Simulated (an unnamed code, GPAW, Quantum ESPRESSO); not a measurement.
# Tl8Br7Cl (Cl on 12 % of the Br sites, one arrangement): spectral function in the small cell's zone, part 2 of 6

Aim: the bands of Tl8Br7Cl (Cl on 12 % of the Br sites, one arrangement) unfolded onto the small cell's zone, to see what the second element does to them. Spin–orbit coupling is left out of the bands unless a step names it.

unnamed code, Quantum ESPRESSO 7.5 and GPAW 26.7.0; DFT, PBE, plane-wave PAW, default files, scalar-relativistic (the session's first sound run).

So far: Starting point; Unfolding onto the small cell.

The structure was built from a prototype and need not be the compound's stable phase.

**2. Unfolding onto the small cell (continued)**

Shapes are the site's partial DOS without matrix elements, which overweights lines from ligand s bands. Intensity against emission energy less the core level's binding energy, zero at the valence-band maximum; read off at these points; 7 of 10 lines; values in % of the unpolarised maximum:

| emission energy less the core level's binding energy (eV) | Br K-beta valence | Br K-beta valence, E along x | Br K-beta valence, E along y | Br K-beta valence, E along z | Br L3-N1 | Cl K-beta | Cl K-beta, E along x |
| --- | --- | --- | --- | --- | --- | --- | --- |
| -15.00 | 1.30 | 1.30 | 1.30 | 1.30 | 28.1 | 0.188 | 0.186 |
| -14.50 | 1.41 | 1.41 | 1.41 | 1.42 | 47.8 | 0.207 | 0.204 |
| -14.00 | 1.54 | 1.53 | 1.54 | 1.55 | 79.3 | 0.230 | 0.226 |
| -13.50 | 1.69 | 1.68 | 1.69 | 1.70 | 99.7 | 0.256 | 0.250 |
| -13.00 | 1.86 | 1.85 | 1.86 | 1.87 | 80.0 | 0.281 | 0.275 |
| -12.50 | 2.06 | 2.05 | 2.06 | 2.07 | 48.4 | 0.311 | 0.305 |
| -12.00 | 2.30 | 2.28 | 2.31 | 2.32 | 28.4 | 0.355 | 0.346 |
| -11.50 | 2.60 | 2.58 | 2.61 | 2.62 | 18.0 | 0.419 | 0.406 |
| -11.00 | 2.97 | 2.93 | 2.97 | 3.00 | 12.4 | 0.530 | 0.507 |
| -10.50 | 3.40 | 3.35 | 3.40 | 3.44 | 9.35 | 0.755 | 0.709 |
| -10.00 | 3.85 | 3.80 | 3.86 | 3.90 | 7.60 | 1.06 | 0.984 |
| -9.50 | 4.30 | 4.24 | 4.30 | 4.35 | 6.09 | 1.04 | 0.964 |
| -9.00 | 4.78 | 4.73 | 4.77 | 4.84 | 4.66 | 0.885 | 0.843 |
| -8.50 | 5.41 | 5.36 | 5.39 | 5.48 | 3.65 | 0.895 | 0.866 |
| -8.00 | 6.27 | 6.21 | 6.24 | 6.36 | 2.99 | 1.02 | 0.987 |
| -7.50 | 7.46 | 7.39 | 7.42 | 7.57 | 2.53 | 1.23 | 1.19 |
| -7.00 | 9.12 | 9.03 | 9.05 | 9.28 | 2.23 | 1.57 | 1.52 |
| -6.50 | 11.4 | 11.3 | 11.3 | 11.7 | 2.07 | 2.17 | 2.10 |
| -6.00 | 14.7 | 14.4 | 14.5 | 15.0 | 2.10 | 3.42 | 3.31 |
| -5.50 | 18.9 | 18.5 | 18.7 | 19.4 | 2.46 | 6.49 | 6.18 |
| -5.00 | 23.8 | 23.1 | 23.7 | 24.5 | 3.05 | 11.2 | 9.65 |
| -4.50 | 29.0 | 28.2 | 29.1 | 29.6 | 3.14 | 13.6 | 11.7 |
| -4.00 | 35.1 | 34.5 | 35.3 | 35.4 | 2.60 | 14.0 | 13.5 |
| -3.50 | 43.9 | 43.7 | 43.7 | 44.2 | 1.91 | 14.9 | 14.9 |
| -3.00 | 57.3 | 57.5 | 56.4 | 57.9 | 1.56 | 27.5 | 27.8 |
| -2.50 | 74.7 | 75.3 | 73.3 | 75.5 | 1.57 | 61.6 | 61.7 |
| -2.00 | 91.3 | 92.3 | 90.2 | 91.3 | 1.67 | 95.6 | 98.4 |
| -1.50 | 99.7 | 101 | 100 | 97.9 | 1.58 | 92.5 | 96.3 |
| -1.37 | 99.9 | 101 | 101 | 97.6 | 1.52 | 85.2 | 88.0 |
| -1.00 | 95.3 | 96.5 | 97.3 | 92.2 | 1.36 | 60.2 | 61.0 |
| -0.50 | 79.7 | 80.6 | 81.4 | 77.2 | 1.15 | 35.6 | 35.8 |
| 0.00 | 59.9 | 60.5 | 60.5 | 58.8 | 0.864 | 16.6 | 16.2 |
| 0.50 | 42.5 | 42.9 | 42.6 | 42.1 | 0.650 | 7.57 | 7.44 |
| 1.00 | 30.1 | 30.3 | 30.1 | 29.9 | 0.535 | 4.40 | 4.39 |

Window up to 7.2 eV. Shell moments, by row:

| element | shell | occupied states an atom | centre of occupied part (eV) | rms width of occupied part (eV) | centre up to the window's top (eV) | rms width up to the window's top (eV) |
| --- | --- | --- | --- | --- | --- | --- |
| Tl | 6s | 1.891 | -3.668 | 1.957 | -3.269 | 2.591 |
| Tl | 6p | 0.8979 | -4.683 | 4.654 | 3.339 | 4.086 |
| Tl | 5d | 9.995 | -9.844 | 0.4723 | -9.837 | 0.5654 |
| Br | 4s | 1.843 | -13.18 | 1.693 | -11.91 | 4.751 |
| Br | 4p | 5.329 | -1.738 | 1.222 | -1.048 | 2.345 |
| Cl | 3s | 1.882 | -13.36 | 1.543 | -12.42 | 4.191 |
| Cl | 3p | 5.437 | -1.989 | 1.138 | -1.404 | 2.202 |

The spectra weight each projected shell by its atomic cross section (Dirac–Hartree–Slater) and angular factor, for linear light with the analyser at 30° from the polarisation. Broadening, on top of any smearing of the DOS itself: a Gaussian of 0.45 eV and a Lorentzian of 0.05 eV plus 0.05 times the binding energy (full widths), Fermi edge at 20 K. Curves are cut 10 eV under the photon energy, above any shell that the free atom's threshold puts out of reach, or at the lower edge of the window: 8.8 eV at 21.2 eV, 15.5 eV at 40.8 eV, 15.5 eV at 1486.7 eV and 15.5 eV at 5950 eV. Dipole terms alone, which is rough above 3 keV; no background, satellites or final-state effects.

Share of each shell in the spectrum's area (%), by photon energy:

| shell | 21.2 eV | 40.8 eV | 1486.7 eV | 5950 eV |
| --- | --- | --- | --- | --- |
| Tl 6s | 1.7 | 0.0 | 2.3 | 5.2 |
| Tl 6p | 2.6 | 0.3 | 0.5 | 1.0 |
| Tl 5d | 0.0 | 95.8 | 78.7 | 77.6 |
| Br 4s | 0.0 | 0.4 | 6.1 | 9.0 |
| Br 4p | 85.1 | 3.2 | 11.0 | 6.4 |
| Cl 3p | 10.7 | 0.1 | 0.6 | 0.1 |

Cross sections used, in Mb an electron:

| shell | 21.2 eV | 40.8 eV | 1486.7 eV | 5950 eV |
| --- | --- | --- | --- | --- |
| Tl 6s | 0.21 | 0.022 | 4.1e-4 | 3.9e-5 |
| Tl 6p | 0.60 | 0.11 | 1.9e-4 | 1.6e-5 |
| Tl 5d | - | 4.7 | 0.0032 | 1.3e-4 |
| Br 4s | - | 0.062 | 0.0013 | 7.8e-5 |
| Br 4p | 3.2 | 0.20 | 8.7e-4 | 2.4e-5 |
| Cl 3p | 2.7 | 0.12 | 3.8e-4 | 4.0e-6 |

States with weight above 0.08 nearest the zero at Γ of the zone, within the window kept, -5.3 to 6.8 eV (levels that the program groups as degenerate share a row):

| E (eV) | weight, total |
| --- | --- |
| -2.86 | 0.99 |
| -2.39 | 0.85 |
| -2.30 | 0.11 |
| -1.73 | 0.12 |
| -1.64 | 0.24 |
| -1.53 | 0.53 |
| -1.49 | 0.87 |
| -1.46 | 0.92 |
| -1.16 | 0.14 |
| -1.01 | 0.95 |

States with weight above 0.08 nearest the zero at Y of the zone, within the window kept, -5.3 to 6.8 eV (levels that the program groups as degenerate share a row):

| E (eV) | weight, total |
| --- | --- |
| -1.89 | 0.93 |
| -1.86 | 0.86 |
| -1.73 | 0.10 |
| -1.35 | 0.19 |
| -1.30 | 0.20 |
| -1.13 | 0.33 |
| -1.12 | 0.37 |
| -0.83 | 0.84 |
| -0.75 | 0.10 |
| -0.69 | 0.95 |

States with weight above 0.08 nearest the zero at C0 of the zone, within the window kept, -5.3 to 6.8 eV (levels that the program groups as degenerate share a row):

| E (eV) | weight, total |
| --- | --- |
| -1.87 | 0.20 |
| -1.50 | 0.86 |
| -1.47 | 0.12 |
| -1.37 | 0.81 |
| -1.33 | 0.24 |
| -1.29 | 0.13 |
| -1.20 | 0.48 |
| -1.10 | 0.16 |
| -0.41 | 0.96 |
| -0.30 | 0.98 |

States with weight above 0.08 nearest the zero at Σ0 of the zone, within the window kept, -5.3 to 6.8 eV (levels that the program groups as degenerate share a row):

| E (eV) | weight, total |
| --- | --- |
| -1.87 | 0.20 |
| -1.50 | 0.86 |
| -1.47 | 0.12 |
| -1.37 | 0.81 |
| -1.33 | 0.24 |
| -1.29 | 0.13 |
| -1.20 | 0.48 |
| -1.10 | 0.16 |
| -0.41 | 0.96 |
| -0.30 | 0.98 |

The largest force component on a free atom is 0.015 eV/Å, so the atoms are at rest for these settings too.

Run time: 70 s on 8 threads of Arm Neoverse V1, shared host (unnamed code, SCF, states at listed k-points, fields at the nuclei and DOS, PBE, Tl8Br7Cl, 16 atoms, k-mesh 4×4×4, cutoff 420 eV).

(Part 2 of 6 ends here.)

[Hosts, paths, dates, database ids (printed as entryN), source tags and the programs' standing remarks are cut or masked in the printed files.]

[Maps of the electrostatic potential energy from the unnamed code leave out the sawtooth potential of an applied field or a dipole correction, so their vacuum need not be flat; work functions include it.]
